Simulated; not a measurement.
# Scatterers in a linear Fe chain, part 3 of 7

Wanted: T(E), conductance and thermopower of the chain with each of a few defects.

DFT RPBE, plane waves, PAW; relaxation of a chain's period (the session's first sound run).

So far, conductance of the lead as this run defines it (G₀): step 3 (the wire at its relaxed period) 3.00.

## 4. Relaxing the junction, 15 atoms, defect OH placed at the side, bridge site

This step: DFT RPBE, plane waves, PAW; relaxation of a junction in a chain, ends held.

System of this step: linear Fe chain, OH placed at the side, bridge site. The cell holds 15 atoms: 13 Fe, 1 O and 1 H. Cell: a = 7.500 Å, b = 7.500 Å, c = 30.240 Å, α = 90.0°, β = 90.0°, γ = 90.0°. Regions: held atoms, 7 atoms (7 Fe); free atoms, 8 atoms (6 Fe, 1 O and 1 H). Vacuum lies along a and b. The structure's axis is c.

8 atoms at the defect are free to relax, while 7 stay where the perfect chain has them, so that the ends still repeat as a lead.

Contents of input.yaml:

```yaml
crystal:
  lattice:
    - [7.5, 0.0, 0.0]
    - [0.0, 7.5, 0.0]
    - [0.0, 0.0, 30.2395053134]
  atoms:
    - { symbol: Fe, position: [0.5, 0.5, 0.0], spin: 3.05 }
    - { symbol: Fe, position: [0.5, 0.5, 0.076923077], spin: 3.05 }
    - { symbol: Fe, position: [0.5, 0.5, 0.153846154], spin: 3.05 }
    - { symbol: Fe, position: [0.5, 0.5, 0.230769231], spin: 3.05 }
    - { symbol: Fe, position: [0.5, 0.5, 0.307692308], spin: 3.05 }
    - { symbol: Fe, position: [0.5, 0.5, 0.384615385], spin: 3.05 }
    - { symbol: Fe, position: [0.5, 0.5, 0.461538462], spin: 3.05 }
    - { symbol: Fe, position: [0.5, 0.5, 0.538461538], spin: 3.05 }
    - { symbol: Fe, position: [0.5, 0.5, 0.615384615], spin: 3.05 }
    - { symbol: Fe, position: [0.5, 0.5, 0.692307692], spin: 3.05 }
    - { symbol: Fe, position: [0.5, 0.5, 0.769230769], spin: 3.05 }
    - { symbol: Fe, position: [0.5, 0.5, 0.846153846], spin: 3.05 }
    - { symbol: Fe, position: [0.5, 0.5, 0.923076923], spin: 3.05 }
    - { symbol: O, position: [0.5, 0.696941169, 0.502134364], spin: 0.3 }
    - { symbol: H, position: [0.5, 0.826274502, 0.518669026] }
magnetization:
  spin_polarized: true
kpoints:
  mp_grid: { grid: [1, 1, 2] }
scf:
  occupations: { method: fermi_dirac, width: 0.05 }
hamiltonian:
  xc: rpbe
relax:
  constraints: [{ sites: [0, 1, 2, 3, 10, 11, 12] }]
  f_tol: 0.03
  max_steps: 40
```

Started as:

```bash
$ dft run input.yaml --threads 4 --pin off --max-ram 8192MiB --backend cpu --events-out ev --progress --plain --runs-dir out
```

Numbers of over 12 decimals in the logs are rounded to 6 here.

Output:

```text
[...]
Crystal: 15 atoms, lattice volume = 1700.972 Å³
Basis set: ecut = 420 eV, 33293 PW (Γ), exchange–correlation on 108×108×432 points (8 copies of the dense FFT grid, shifted against one another)
Bands: 153, of which v1, the nominal top of the filled ones, is band 108 counted from 1 (107 counted from 0)
Symmetry: 2 space group operations
[...]
k-points: 2
[...]
Starting moments: Σ|m| = 39.95 μB on 14 of 15 sites
[...]
SCF iter   1: F=—  HF=-58841.751385 eV  |F-HF|=—  |Δ(HF+E_count)|=         —  Δρ=2.86e-2 (↑2.86e-2 ↓1.96e-2)  dr2=2.17e1  dr2_m=5.22e0  M=44.289 μB ∫|m|=44.400 μB  β_m=0.30  ethr=3.10e-3  ⟨swp⟩=8.0  Hψ=2626  notcnv=0  defer=13
[...]
SCF iter  35: F=-58856.950796 eV  HF=-58856.950801 eV  |F-HF|=4.13e-6  |Δ(HF+E_count)|=   5.93e-6  Δρ=2.07e-5 (↑4.32e-6 ↓2.07e-5)  dr2=6.65e-6  dr2_m=1.58e-6  M=43.948 μB ∫|m|=44.288 μB  ethr=3.53e-9  ⟨swp⟩=2.0  Hψ=1662  notcnv=0
at 1 of the mixer's solves, the last at iteration 24, it left a direction of its history that read negative out of its fit and stepped the other way along it
SCF 1 converged in 35 iterations: F = -58856.950796 eV  dr2 = 6.65e-6
[...]
relax step   1: F+E_penalty+E_count = -58856.95079649 eV  Δ(F+E_penalty+E_count) = +0.000e0 eV  max|allowed force component| = 4.408e0 eV/Å  Δτ_max = 0.0000 Å  (35 SCF iters, dr2 threshold 2.25e-5 eV, accepted)
[...]
Starting moments: Σ|m| = 39.95 μB on 14 of 15 sites; this step starts from the density that it was given
[...]
SCF iter   9: F=-58857.274485 eV  HF=-58857.274558 eV  |F-HF|=7.26e-5  |Δ(HF+E_count)|=   8.08e-5  Δρ=6.53e-5 (↑1.32e-5 ↓6.53e-5)  dr2=9.13e-5  dr2_m=1.52e-5  M=43.969 μB ∫|m|=44.322 μB  ethr=2.41e-8  ⟨swp⟩=2.2  Hψ=1898  notcnv=0
SCF 2 converged in 9 iterations: F = -58857.274485 eV  dr2 = 9.13e-5
relax step   2: F+E_penalty+E_count = -58857.27448528 eV  Δ(F+E_penalty+E_count) = -3.237e-1 eV  max|allowed force component| = 2.321e0 eV/Å  Δτ_max = 0.1055 Å  (9 SCF iters, dr2 threshold 1.00e-4 eV, accepted)
SCF iter   1: F=—  HF=-58857.249833 eV  |F-HF|=—  |Δ(HF+E_count)|=         —  Δρ=5.25e-3 (↑3.20e-3 ↓5.25e-3)  dr2=3.63e-1  dr2_m=1.27e-1  M=43.967 μB ∫|m|=44.332 μB  β_m=0.30  ethr=1.34e-3  ⟨swp⟩=4.8  Hψ=1909  notcnv=0  defer=52
[...]
SCF iter  14: F=-58857.435006 eV  HF=-58857.435024 eV  |F-HF|=1.83e-5  |Δ(HF+E_count)|=   4.22e-5  Δρ=3.93e-5 (↑4.40e-6 ↓3.93e-5)  dr2=3.07e-5  dr2_m=6.26e-6  M=43.977 μB ∫|m|=44.340 μB  ethr=9.89e-9  ⟨swp⟩=1.0  Hψ=1684  notcnv=0
SCF 3 converged in 14 iterations: F = -58857.435006 eV  dr2 = 3.07e-5
[...]
relax step   3: F+E_penalty+E_count = -58857.43500603 eV  Δ(F+E_penalty+E_count) = -1.605e-1 eV  max|allowed force component| = 1.417e0 eV/Å  Δτ_max = 0.1950 Å  (14 SCF iters, dr2 threshold 1.00e-4 eV, accepted)
[... from here on, the SCF cycles and remarks between the steps are left out ...]
relax step   4: F+E_penalty+E_count = -58857.57254889 eV  Δ(F+E_penalty+E_count) = -1.375e-1 eV  max|allowed force component| = 3.354e-1 eV/Å  Δτ_max = 0.2000 Å  (18 SCF iters, dr2 threshold 1.00e-4 eV, accepted)
relax step   5: F+E_penalty+E_count = -58857.60129934 eV  Δ(F+E_penalty+E_count) = -2.875e-2 eV  max|allowed force component| = 1.770e0 eV/Å  Δτ_max = 0.1949 Å  (22 SCF iters, dr2 threshold 7.03e-6 eV, accepted)
relax step   6: F+E_penalty+E_count = -58857.65742690 eV  Δ(F+E_penalty+E_count) = -5.613e-2 eV  max|allowed force component| = 8.781e-1 eV/Å  Δτ_max = 0.1648 Å  (9 SCF iters, dr2 threshold 1.00e-4 eV, accepted)
relax step   7: F+E_penalty+E_count = -58857.72937977 eV  Δ(F+E_penalty+E_count) = -7.195e-2 eV  max|allowed force component| = 2.845e-1 eV/Å  Δτ_max = 0.2000 Å  (34 SCF iters, dr2 threshold 1.00e-4 eV, accepted)
relax step   8: F+E_penalty+E_count = -58857.79818812 eV  Δ(F+E_penalty+E_count) = -6.881e-2 eV  max|allowed force component| = 6.110e-1 eV/Å  Δτ_max = 0.1927 Å  (16 SCF iters, dr2 threshold 8.50e-6 eV, accepted)
relax step   9: F+E_penalty+E_count = -58857.87195544 eV  Δ(F+E_penalty+E_count) = -7.377e-2 eV  max|allowed force component| = 6.526e-1 eV/Å  Δτ_max = 0.1931 Å  (11 SCF iters, dr2 threshold 3.92e-5 eV, accepted)
relax step  10: F+E_penalty+E_count = -58857.95372844 eV  Δ(F+E_penalty+E_count) = -8.177e-2 eV  max|allowed force component| = 3.075e-1 eV/Å  Δτ_max = 0.1954 Å  (10 SCF iters, dr2 threshold 1.00e-4 eV, accepted)
relax step  11: F+E_penalty+E_count = -58858.02351089 eV  Δ(F+E_penalty+E_count) = -6.978e-2 eV  max|allowed force component| = 2.273e-1 eV/Å  Δτ_max = 0.1948 Å  (13 SCF iters, dr2 threshold 2.10e-5 eV, accepted)
relax step  12: F+E_penalty+E_count = -58858.07963510 eV  Δ(F+E_penalty+E_count) = -5.612e-2 eV  max|allowed force component| = 2.349e-1 eV/Å  Δτ_max = 0.1957 Å  (12 SCF iters, dr2 threshold 1.15e-5 eV, accepted)
relax step  13: F+E_penalty+E_count = -58858.11251956 eV  Δ(F+E_penalty+E_count) = -3.288e-2 eV  max|allowed force component| = 1.239e-1 eV/Å  Δτ_max = 0.1922 Å  (12 SCF iters, dr2 threshold 3.01e-5 eV, accepted)
relax step  14: F+E_penalty+E_count = -58858.14561594 eV  Δ(F+E_penalty+E_count) = -3.310e-2 eV  max|allowed force component| = 9.604e-2 eV/Å  Δτ_max = 0.2000 Å  (16 SCF iters, dr2 threshold 4.28e-6 eV, accepted)
relax step  15: F+E_penalty+E_count = -58858.18597133 eV  Δ(F+E_penalty+E_count) = -4.036e-2 eV  max|allowed force component| = 8.109e-2 eV/Å  Δτ_max = 0.1955 Å  (16 SCF iters, dr2 threshold 2.57e-6 eV, accepted)
relax step  16: F+E_penalty+E_count = -58858.22476473 eV  Δ(F+E_penalty+E_count) = -3.879e-2 eV  max|allowed force component| = 9.996e-2 eV/Å  Δτ_max = 0.1941 Å  (16 SCF iters, dr2 threshold 3.95e-6 eV, accepted)
relax step  17: F+E_penalty+E_count = -58858.24988192 eV  Δ(F+E_penalty+E_count) = -2.512e-2 eV  max|allowed force component| = 6.829e-2 eV/Å  Δτ_max = 0.1939 Å  (13 SCF iters, dr2 threshold 7.12e-6 eV, accepted)
relax step  18: F+E_penalty+E_count = -58858.25298608 eV  Δ(F+E_penalty+E_count) = -3.104e-3 eV  max|allowed force component| = 1.446e-1 eV/Å  Δτ_max = 0.1979 Å  (17 SCF iters, dr2 threshold 2.18e-6 eV, accepted)
relax step  19: F+E_penalty+E_count = -58858.25786077 eV  Δ(F+E_penalty+E_count) = -4.875e-3 eV  max|allowed force component| = 5.579e-2 eV/Å  Δτ_max = 0.0716 Å  (11 SCF iters, dr2 threshold 9.75e-6 eV, accepted)
relax step  20: F+E_penalty+E_count = -58858.25834791 eV  Δ(F+E_penalty+E_count) = -4.871e-4 eV  max|allowed force component| = 9.185e-2 eV/Å  Δτ_max = 0.0880 Å  (16 SCF iters, accepted)
relax step  21: F+E_penalty+E_count = -58858.25971010 eV  Δ(F+E_penalty+E_count) = -1.362e-3 eV  max|allowed force component| = 2.413e-2 eV/Å  Δτ_max = 0.0395 Å  (11 SCF iters, dr2 threshold 1.26e-6 eV, accepted)
relax step  22: F+E_penalty+E_count = -58858.25971152 eV  Δ(F+E_penalty+E_count) = -1.424e-6 eV  max|allowed force component| = 2.452e-2 eV/Å  Δτ_max = 0.0000 Å  (6 SCF iters, accepted)
relax step  23: F+E_penalty+E_count = -58858.26031068 eV  Δ(F+E_penalty+E_count) = -5.992e-4 eV  max|allowed force component| = 1.254e-2 eV/Å  Δτ_max = 0.0381 Å  (16 SCF iters, accepted)
relax step  24: F+E_penalty+E_count = -58858.26082797 eV  Δ(F+E_penalty+E_count) = -5.173e-4 eV  max|allowed force component| = 1.016e-2 eV/Å  Δτ_max = 0.0638 Å  (18 SCF iters, accepted)
SCF iter   1: F=—  HF=-58858.236991 eV  |F-HF|=—  |Δ(HF+E_count)|=         —  Δρ=2.45e-3 (↑1.37e-3 ↓2.45e-3)  dr2=6.16e-2  dr2_m=2.81e-2  M=43.026 μB ∫|m|=44.354 μB  β_m=0.65  ethr=3.00e-4  ⟨swp⟩=4.2  Hψ=1638  notcnv=0  defer=70
[...]
SCF iter  19: F=-58858.261011 eV  HF=-58858.261011 eV  |F-HF|=6.28e-8  |Δ(HF+E_count)|=   8.51e-9  Δρ=1.33e-6 (↑4.18e-7 ↓1.33e-6)  dr2=6.63e-8  dr2_m=5.58e-9  M=43.025 μB ∫|m|=44.350 μB  ethr=3.15e-11  ⟨swp⟩=3.0  Hψ=1496  notcnv=0
SCF 25 converged in 19 iterations: F = -58858.261011 eV  dr2 = 6.63e-8
relax step  25: F+E_penalty+E_count = -58858.26101089 eV  Δ(F+E_penalty+E_count) = -1.829e-4 eV  max|allowed force component| = 6.101e-3 eV/Å  Δτ_max = 0.0558 Å  (19 SCF iters, accepted)
an SCF from ferrimagnetic starting moments (3.11, 3.16, 3.13, 3.09, 3.21, -3.16, -3.15, 3.25, 3.07, 3.05, 3.05, 3.12, 3.15, 0.30, 0.00 Bohr magnetons, atom by atom) was not made, so that it is not known whether that order lies lower: the deck asks for what bars it, or types moments that do (magnetization.spin_polarized, in the input reference, names some of the keys), or the run goes by scf.lower_state_search: light, the default, which as a rule tries one only behind a close that has lost an order of both signs, or on which an open d or half-filled 4f shell of a PAW file has lost a moment that was set nearer to Hund's than to what is left; [rest of the remark cut]
SCF converged after 19 iterations
Magnetization: 43.0254 μB (129.0127 up, 85.9873 down)
Absolute magnetization: 44.3532 μB (∫|ρ↑−ρ↓|, with the PAW one-centre terms)
[...]
Per-site moments (μB) at R_I (Å): [(2.994771, 0.959523), (3.043811, 0.959523), (3.008821, 0.959523), (2.915181, 0.907409), (3.017985, 0.907409), (2.944945, 0.880401), (2.884553, 0.848408), (2.908633, 0.812844), (2.934233, 0.945243), (2.790957, 0.903960), (2.759453, 0.903960), (3.007722, 0.959523), (3.026344, 0.959523), (0.024885, 0.401964), (0.00202205, 0.401964)]
Free energy (F): -58858.261011 eV
[...]
Internal energy: -58858.078886 eV  (E = F + TS)
E sigma→0 (E₀):  -58858.169948 eV
Entropy (-TS):   -0.182125 eV (-12.142 meV/atom)
Fermi energy:    -1.564353 eV
[...]
--- Forces (eV/Å), atoms counted from 1 ---
  atom   1  Fe     0.00000000     0.13123935    -0.10734096
  atom   2  Fe     0.00000000    -0.08855595     0.22253139
  atom   3  Fe     0.00000000     0.09113597    -0.64975957
  atom   4  Fe     0.00000000    -0.03533482     0.81999879
  atom   5  Fe     0.00000000     0.00037077    -0.00225480
  atom   6  Fe     0.00000000     0.00029861    -0.00169160
  atom   7  Fe     0.00000000     0.00294314     0.00040598
  atom   8  Fe     0.00000000    -0.00518928     0.00216038
  atom   9  Fe     0.00000000     0.00187926     0.00300844
  atom  10  Fe     0.00000000    -0.00610135     0.00282740
  atom  11  Fe     0.00000000    -0.17825652    -0.40769398
  atom  12  Fe     0.00000000     0.21629709     0.09198032
  atom  13  Fe     0.00000000    -0.13210097     0.03252168
  atom  14  O      0.00000000     0.00297494    -0.00180977
  atom  15  H      0.00000000    -0.00153404    -0.00492524
  max |Σ_I F_I| component: 6.62e-5 eV/Å
--- Relaxed structure (25 steps of the walk, 25 accepted, 0 SCFs on fresh bases) ---
  F+E_penalty+E_count = -58858.26101089 eV   max|allowed force component| = 6.101e-3 eV/Å
  atoms:
    - { symbol: Fe, position: [0.5, 0.5, 0.0] }
    - { symbol: Fe, position: [0.5, 0.5, 0.076923077] }
    - { symbol: Fe, position: [0.5, 0.5, 0.153846154] }
    - { symbol: Fe, position: [0.5, 0.5, 0.230769] }
    - { symbol: Fe, position: [0.5, 0.545062, 0.302651] }
    - { symbol: Fe, position: [0.5, 0.554530, 0.406093] }
    - { symbol: Fe, position: [0.5, 0.578062, 0.476432] }
    - { symbol: Fe, position: [0.5, 0.502127, 0.600734] }
    - { symbol: Fe, position: [0.5, 0.531516, 0.679501] }
    - { symbol: Fe, position: [0.5, 0.751126, 0.732185] }
    - { symbol: Fe, position: [0.5, 0.5, 0.769230769] }
    - { symbol: Fe, position: [0.5, 0.5, 0.846153846] }
    - { symbol: Fe, position: [0.5, 0.5, 0.923076923] }
    - { symbol: O, position: [0.5, 0.626750, 0.543366] }
    - { symbol: H, position: [0.5, 0.755444, 0.547797] }
```

Wall time 4.1 min (4 threads of AMD EPYC 9R45, shared host); peak memory 4.1 GiB; 16 min of CPU time.

Relaxation path (22 of 25):

| step | energy less that of the first step (eV) | largest force component (eV/Å) |
| --- | --- | --- |
| 1 | 0.0000 | 4.4082 |
| 2 | -0.3237 | 2.3213 |
| 3 | -0.4842 | 1.4166 |
| 4 | -0.6218 | 0.3354 |
| 6 | -0.7066 | 0.8781 |
| 7 | -0.7786 | 0.2845 |
| 8 | -0.8474 | 0.6110 |
| 9 | -0.9212 | 0.6526 |
| 10 | -1.0029 | 0.3075 |
| 11 | -1.0727 | 0.2273 |
| 12 | -1.1288 | 0.2349 |
| 14 | -1.1948 | 0.0960 |
| 15 | -1.2352 | 0.0811 |
| 16 | -1.2740 | 0.1000 |
| 17 | -1.2991 | 0.0683 |
| 18 | -1.3022 | 0.1446 |
| 19 | -1.3071 | 0.0558 |
| 20 | -1.3076 | 0.0919 |
| 22 | -1.3089 | 0.0245 |
| 23 | -1.3095 | 0.0125 |
| 24 | -1.3100 | 0.0102 |
| 25 | -1.3102 | 0.0061 |

Forces are held to the 2 operations that the run works with; a distortion that breaks them can't arise in this run.

The atoms that moved most (Å):

| atom | dx | dy | dz | length |
| --- | --- | --- | --- | --- |
| Fe10 | 0.000 | 1.883 | 1.206 | 2.236 |
| Fe9 | 0.000 | 0.236 | 1.939 | 1.953 |
| Fe8 | 0.000 | 0.016 | 1.883 | 1.883 |
| O14 | 0.000 | -0.526 | 1.247 | 1.353 |
| H15 | 0.000 | -0.531 | 0.881 | 1.029 |
| Fe6 | 0.000 | 0.409 | 0.649 | 0.768 |
| Fe7 | 0.000 | 0.585 | 0.450 | 0.739 |
| Fe5 | 0.000 | 0.338 | -0.152 | 0.371 |

This step gave:

- energy at zero smearing: -58858.1699 eV
- total moment: 43.03 μB
- absolute moment: 44.35 μB

Site moment by atom:

| atom | site moment (μB) |
| --- | --- |
| Fe1 | 2.99 |
| Fe2 | 3.04 |
| Fe3 | 3.01 |
| Fe4 | 2.92 |
| Fe5 | 3.02 |
| Fe6 | 2.94 |
| Fe7 | 2.88 |
| Fe8 | 2.91 |
| Fe9 | 2.93 |
| Fe10 | 2.79 |
| Fe11 | 2.76 |
| Fe12 | 3.01 |
| Fe13 | 3.03 |
| O14 | 0.02 |
| H15 | 0.00 |

The largest force component on a free atom ends at 0.006 eV/Å, under the limit of 0.03. O ends nearest to H at 0.97 Å, Fe at 1.97 Å and Fe at 2.06 Å. 5 atoms of the wire itself, hydrogen apart, moved by over 0.45 Å, up to 2.24 Å.

[end of part 3 of 7]

[Logs are printed without paths, hosts, clocks, repeated set-up lines and the standing remarks that a program may print on its own settings, such as how far it seeks lower states.]

[Hosts, paths, dates, database ids (printed as entryN), source tags and the programs' standing remarks are cut or masked in the printed files.]
